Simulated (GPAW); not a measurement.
```
STM contrast on C/Ir(110)
1.0
     3.84000    0.00000    0.00000
     0.00000    2.71529    0.00000
     0.00000    0.00000   22.44177
Ir C
5 1
Direct
  0.00000 0.00000 0.35648
  0.50000 0.50000 0.41697
  0.00000 0.00000 0.47747
  0.50000 0.50000 0.54325
  0.00000 0.00000 0.60267
  0.50000 0.00000 0.61930
# method: GPAW, PAW setups; slab in vacuum (and 1 further level or step)
# program: GPAW 26.7.0
# settings of one run: mode pw, cutoff 500 eV, PBE, k mesh (8, 12), fermi-dirac smearing, smearing width 0.1 eV, nbands 160, dipole on, probe 5.8 Å, height 4 Å, STM (-2, -1, 1.5) V
# cost: 2 runs, 1.6 h in all on 1 thread of Arm Neoverse V1, shared host (the runs of this entry)
# notes: The images are of Tersoff-Hamann type: an s-wave tip, no tip-sample forces, heights closer than in a microscope. The in-plane lattice was kept as typed, which isn’t the functional’s own and leaves some strain; spin-orbit coupling and temperature are left out.
# work function, upper and lower face: 5.823 and 4.859 eV
# dipole along the normal: -0.0554 e Å
# corrugation at -2 V: 0.262 Å
# corrugation at -1 V: 0.310 Å
# corrugation at 1.5 V: 0.195 Å
```

[Logs are printed without paths, hosts, clocks, repeated set-up lines and the standing remarks that a program may print on its own settings, such as how far it seeks lower states.]

[Hosts, paths, dates, database ids (printed as entryN), source tags and the programs' standing remarks are cut or masked in the printed files.]
